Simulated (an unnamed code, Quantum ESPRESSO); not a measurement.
# Ballistic transmission: 5 layers of LiF(001) between Al(100) leads, part 3 of 5

How well does the junction conduct in the ballistic limit? It is: 5 layers of LiF(001) between Al(100) leads.

Quantum ESPRESSO 7.5; plane-wave DFT, PBE, GBRV ultrasoft pseudopotentials; cross-check by the unnamed code with PAW datasets.

So far. Step 2 (Ground state): The run needed 55 iterations to bring the estimated error under 1e-07 Ry; the largest force on any atom, held or free, is 0.64 eV/Å.

### Step 4. The open system

Level of this step: transmission by pwcond, lead and junction from one cell; plane-wave DFT, PBE, GBRV ultrasoft pseudopotentials (Quantum ESPRESSO).

Contents of cond.w.in:

```
&inputcond
  outdir = './out'
  prefixt = 'scf'
  tran_file = 'cond.w.dat'
  bdl = 2.8284271247
  bds = 12.8959474351
  ikind = 1
  ewind = 6.0
  epsproj = 1e-07
  nz1 = 7
  energy0 = 0.4
  denergy = -0.4
/
28
  0.00000000 0.00000000 0.00694444
  0.00000000 0.08333333 0.02777778
  0.00000000 0.16666667 0.02777778
  0.00000000 0.25000000 0.02777778
  0.00000000 0.33333333 0.02777778
  0.00000000 0.41666667 0.02777778
  0.00000000 0.50000000 0.01388889
  0.08333333 0.08333333 0.02777778
  0.08333333 0.16666667 0.05555556
  0.08333333 0.25000000 0.05555556
  0.08333333 0.33333333 0.05555556
  0.08333333 0.41666667 0.05555556
  0.08333333 0.50000000 0.02777778
  0.16666667 0.16666667 0.02777778
  0.16666667 0.25000000 0.05555556
  0.16666667 0.33333333 0.05555556
  0.16666667 0.41666667 0.05555556
  0.16666667 0.50000000 0.02777778
  0.25000000 0.25000000 0.02777778
  0.25000000 0.33333333 0.05555556
  0.25000000 0.41666667 0.05555556
  0.25000000 0.50000000 0.02777778
  0.33333333 0.33333333 0.02777778
  0.33333333 0.41666667 0.05555556
  0.33333333 0.50000000 0.02777778
  0.41666667 0.41666667 0.02777778
  0.41666667 0.50000000 0.02777778
  0.50000000 0.50000000 0.00694444
3
```

The run is started by

```sh
> OMP_NUM_THREADS=1 mpirun -n 2 pwcond.x -in cond.w.in > cond.w.out
```

The log of the run:

```text
[banner, memory and clock lines left out]
Program PWCOND v.7.5 starts
[citation notice left out]

[...]
./out/scf.save/

     IMPORTANT: XC functional enforced from input :
     Exchange-correlation= PBE
                           (   1   4   3   4   0   0   0)
     Any further DFT definition will be discarded
     Please, verify this is what you really want

     Reading collected, re-writing distributed wavefunctions

===== INPUT FILE containing all the regions =====

     GEOMETRY:

     lattice parameter (alat)  =       5.3984  a.u.
     the volume                =    2028.8454 (a.u.)^3
     the cross section         =      29.1427 (a.u.)^2
     l of the unit cell        =      12.8959 (alat)
     number of atoms/cell      =           23
     number of atomic types    =            3

     crystal axes: (cart. coord. in units of alat)
               a(1) = (  1.0000  0.0000  0.0000 )
               a(2) = (  0.0000  1.0000  0.0000 )
               a(3) = (  0.0000  0.0000 12.8959 )

   Cartesian axes

     site n.     atom                  positions (alat units)
          1        Al     tau(  1)=(  0.0000  0.0000 12.8959  )
          2        Al     tau(  2)=(  0.5000  0.5000  0.7071  )
          3        Al     tau(  3)=(  0.0000  0.0000  1.4142  )
          4        Al     tau(  4)=(  0.5000  0.5000  2.1213  )
          5        Al     tau(  5)=(  0.0000  0.0000  2.8284  )
          6        Al     tau(  6)=(  0.5000  0.5000  3.5355  )
          7        F      tau(  7)=(  0.5000  0.5000  4.3407  )
          8        Li     tau(  8)=(  0.0000  0.0000  4.3407  )
          9        F      tau(  9)=(  0.0000  0.0000  5.0408  )
         10        Li     tau( 10)=(  0.5000  0.5000  5.0408  )
         11        F      tau( 11)=(  0.5000  0.5000  5.7409  )
         12        Li     tau( 12)=(  0.0000  0.0000  5.7409  )
         13        F      tau( 13)=(  0.0000  0.0000  6.4410  )
         14        Li     tau( 14)=(  0.5000  0.5000  6.4410  )
         15        F      tau( 15)=(  0.5000  0.5000  7.1411  )
         16        Li     tau( 16)=(  0.0000  0.0000  7.1411  )
         17        Al     tau( 17)=(  0.5000  0.5000  7.9462  )
         18        Al     tau( 18)=(  0.0000  0.0000  8.6533  )
         19        Al     tau( 19)=(  0.5000  0.5000  9.3604  )
         20        Al     tau( 20)=(  0.0000  0.0000 10.0675  )
         21        Al     tau( 21)=(  0.5000  0.5000 10.7746  )
         22        Al     tau( 22)=(  0.0000  0.0000 11.4817  )
         23        Al     tau( 23)=(  0.5000  0.5000 12.1888  )

     nr1s                      =           24
     nr2s                      =           24
     nr3s                      =          288
     nr1sx                     =           24
     nr2sx                     =           24
     nr3sx                     =          288
     nr1                       =           25
     nr2                       =           25
     nr3                       =          320
     nr1x                      =           25
     nr2x                      =           25
     nr3x                      =          320

 _______________________________
  Radii of nonlocal spheres:

     type       ibeta     ang. mom.          radius (alat units)
       Al         1         0                    0.3554
       Al         2         1                    0.3554
       Al         3         2                    0.3554
       F          1         0                    0.2615
       F          2         0                    0.2615
       F          3         1                    0.2615
       F          4         1                    0.2615
       Li         1         0                    0.3735
       Li         2         0                    0.3735
       Li         3         0                    0.3735
       Li         4         1                    0.3735
       Li         5         1                    0.3735
----- General information -----

--- T calc. with identical leads (ikind=1) ---

     nrx                       =           24
     nry                       =           24
     nz1                       =            7

     energy0               =         4.0E-01
     denergy               =        -4.0E-01
     nenergy               =          3
     ecut2d                =         4.0E+01
     ewind                 =         6.0E+00
     epsproj               =         1.0E-07

     number of k_|| points=   28
                       cryst. coord.
        k(    1) = (   0.0000000   0.0000000), wk =   0.0069444
        k(    2) = (   0.0000000   0.0833333), wk =   0.0277778
[...]
k(   28) = (   0.5000000   0.5000000), wk =   0.0069444
----- Information about left/right lead -----

     nocros                   =            9
     noins                    =           27
     norb                     =           45
     norbf                    =          175
     nrz                      =           63

      iorb      type   ibeta   ang. mom.   m       position (alat)
        1        1       1        0        1   taunew(   1)=(  0.0000  0.0000  0.0000)
        2        1       2        1        1   taunew(   2)=(  0.0000  0.0000  0.0000)
[...]
45        1       3        2        5   taunew(  45)=(  0.0000  0.0000  2.8284)
    k slab    z(k)  z(k+1)     crossing(iorb=1,norb)
    1   0.0000 0.0449 0.0449   111111111000000000000000000000000000000000000
    2   0.0449 0.0898 0.0449   111111111000000000000000000000000000000000000
[...]
63   2.7835 2.8284 0.0449   000000000000000000000000000000000000111111111
----- Information about scattering region -----

     noins                    =          157
     norb                     =          175
     norbf                    =          175
     nrz                      =          225

      iorb      type   ibeta   ang. mom.   m       position (alat)
        1        1       1        0        1   taunew(   1)=(  0.0000  0.0000  0.0000)
        2        1       2        1        1   taunew(   2)=(  0.0000  0.0000  0.0000)
[...]
175        1       3        2        5   taunew( 175)=(  0.0000  0.0000 10.0675)
 ngper, shell number =           97          16
 ngper, n2d =           97          97
---  E-Ef =    0.4000000  k =    0.0000000   0.0000000
---  ie =          1  ik =          1
 Nchannels of the left tip =            1
 Right moving states:
   k1(2pi/a)   k2(2pi/a)   E-Ef (eV)
   0.2727870  -0.0000012   0.4000000
 Left moving states:
   k1(2pi/a)   k2(2pi/a)   E-Ef (eV)
  -0.2727870  -0.0000012   0.4000000

 to transmit
 Band j to band i transmissions and reflections:
    j         i     |T_ij|^2    |R_ij|^2

    1 -->     1     0.00000     1.00000
   Total T_j, R_j =    0.00000  1.00000

E-Ef(ev), T(x2 spins) =    0.4000000   0.0000025
---  E-Ef =    0.0000000  k =    0.0000000   0.0000000
---  ie =          2  ik =          1
 Nchannels of the left tip =            1
 Right moving states:
   k1(2pi/a)   k2(2pi/a)   E-Ef (eV)
   0.2294259  -0.0000012   0.0000000
 Left moving states:
   k1(2pi/a)   k2(2pi/a)   E-Ef (eV)
  -0.2294259  -0.0000012   0.0000000

 to transmit
 Band j to band i transmissions and reflections:
    j         i     |T_ij|^2    |R_ij|^2

    1 -->     1     0.00000     1.00000
   Total T_j, R_j =    0.00000  1.00000

E-Ef(ev), T(x2 spins) =    0.0000000   0.0000011
---  E-Ef =   -0.4000000  k =    0.0000000   0.0000000
---  ie =          3  ik =          1
 Nchannels of the left tip =            1
 Right moving states:
   k1(2pi/a)   k2(2pi/a)   E-Ef (eV)
   0.1844221  -0.0000013  -0.4000000
 Left moving states:
   k1(2pi/a)   k2(2pi/a)   E-Ef (eV)
  -0.1844221  -0.0000013  -0.4000000

 to transmit
 Band j to band i transmissions and reflections:
    j         i     |T_ij|^2    |R_ij|^2

    1 -->     1     0.00000     1.00000
   Total T_j, R_j =    0.00000  1.00000

E-Ef(ev), T(x2 spins) =   -0.4000000   0.0000006
 ngper, shell number =           95          53
 ngper, n2d =           95          95
[... further energies and points left out ...]
---  E-Ef =    0.4000000  k =    0.5000000   0.5000000
---  ie =          1  ik =         28
 Nchannels of the left tip =            2
 Right moving states:
   k1(2pi/a)   k2(2pi/a)   E-Ef (eV)
   0.2503851  -0.0000020   0.4000000
   0.2503851  -0.0000020   0.4000000
 Left moving states:
   k1(2pi/a)   k2(2pi/a)   E-Ef (eV)
  -0.2503851  -0.0000020   0.4000000
  -0.2503851  -0.0000020   0.4000000

 to transmit
 Band j to band i transmissions and reflections:
    j         i     |T_ij|^2    |R_ij|^2

    1 -->     1     0.00000     0.84506
    1 -->     2     0.00000     0.15494
   Total T_j, R_j =    0.00000  1.00000

    2 -->     1     0.00000     0.15494
    2 -->     2     0.00000     0.84506
   Total T_j, R_j =    0.00000  1.00000

E-Ef(ev), T(x2 spins) =    0.4000000   0.0000000
---  E-Ef =    0.0000000  k =    0.5000000   0.5000000
---  ie =          2  ik =         28
 Nchannels of the left tip =            4
 Right moving states:
   k1(2pi/a)   k2(2pi/a)   E-Ef (eV)
  -0.1343803   0.0000008   0.0000000
  -0.1375682  -0.0000029   0.0000000
   0.1716375  -0.0000021   0.0000000
   0.1716375  -0.0000021   0.0000000
 Left moving states:
   k1(2pi/a)   k2(2pi/a)   E-Ef (eV)
   0.1343803   0.0000008   0.0000000
   0.1375682  -0.0000029   0.0000000
  -0.1716375  -0.0000021   0.0000000
  -0.1716375  -0.0000021   0.0000000

 to transmit
 Band j to band i transmissions and reflections:
    j         i     |T_ij|^2    |R_ij|^2

    1 -->     1     0.00000     1.00000
    1 -->     2     0.00000     0.00000
    1 -->     3     0.00000     0.00000
    1 -->     4     0.00000     0.00000
   Total T_j, R_j =    0.00000  1.00000

    2 -->     1     0.00000     0.00000
    2 -->     2     0.00000     1.00000
    2 -->     3     0.00000     0.00000
    2 -->     4     0.00000     0.00000
   Total T_j, R_j =    0.00000  1.00000

    3 -->     1     0.00000     0.00000
    3 -->     2     0.00000     0.00000
    3 -->     3     0.00000     0.71272
    3 -->     4     0.00000     0.28728
   Total T_j, R_j =    0.00000  1.00000

    4 -->     1     0.00000     0.00000
    4 -->     2     0.00000     0.00000
    4 -->     3     0.00000     0.28728
    4 -->     4     0.00000     0.71272
   Total T_j, R_j =    0.00000  1.00000

E-Ef(ev), T(x2 spins) =    0.0000000   0.0000000
---  E-Ef =   -0.4000000  k =    0.5000000   0.5000000
---  ie =          3  ik =         28
 Nchannels of the left tip =            4
 Right moving states:
   k1(2pi/a)   k2(2pi/a)   E-Ef (eV)
   0.0871924  -0.0000021  -0.4000000
   0.0871924  -0.0000021  -0.4000000
  -0.2703298   0.0000008  -0.4000000
  -0.2719989  -0.0000028  -0.4000000
 Left moving states:
   k1(2pi/a)   k2(2pi/a)   E-Ef (eV)
  -0.0871924  -0.0000021  -0.4000000
  -0.0871924  -0.0000021  -0.4000000
   0.2703298   0.0000008  -0.4000000
   0.2719989  -0.0000028  -0.4000000

 to transmit
 Band j to band i transmissions and reflections:
    j         i     |T_ij|^2    |R_ij|^2

    1 -->     1     0.00000     0.72782
    1 -->     2     0.00000     0.27218
    1 -->     3     0.00000     0.00000
    1 -->     4     0.00000     0.00000
   Total T_j, R_j =    0.00000  1.00000

    2 -->     1     0.00000     0.27218
    2 -->     2     0.00000     0.72782
    2 -->     3     0.00000     0.00000
    2 -->     4     0.00000     0.00000
   Total T_j, R_j =    0.00000  1.00000

    3 -->     1     0.00000     0.00000
    3 -->     2     0.00000     0.00000
    3 -->     3     0.00000     1.00000
    3 -->     4     0.00000     0.00000
   Total T_j, R_j =    0.00000  1.00000

    4 -->     1     0.00000     0.00000
    4 -->     2     0.00000     0.00000
    4 -->     3     0.00000     0.00000
    4 -->     4     0.00000     1.00000
   Total T_j, R_j =    0.00000  1.00000

E-Ef(ev), T(x2 spins) =   -0.4000000   0.0000000
   T_tot     0.40000      0.69585E-06
   T_tot     0.00000      0.74574E-06
   T_tot    -0.40000      0.70370E-06

[...]
```

The run finished, but its numbers are not taken as the system's. The fault: channel counts that differ from the second code's on over 12 % of the mesh's weight.

(Part 3 of 5 ends here.)

[Logs are printed without paths, hosts, clocks, repeated set-up lines and the standing remarks that a program may print on its own settings, such as how far it seeks lower states.]

[Hosts, paths, dates, database ids (printed as entryN), source tags and the programs' standing remarks are cut or masked in the printed files.]

[Maps of the electrostatic potential energy from the unnamed code leave out the sawtooth potential of an applied field or a dipole correction, so their vacuum need not be flat; planar profiles and work functions include it.]
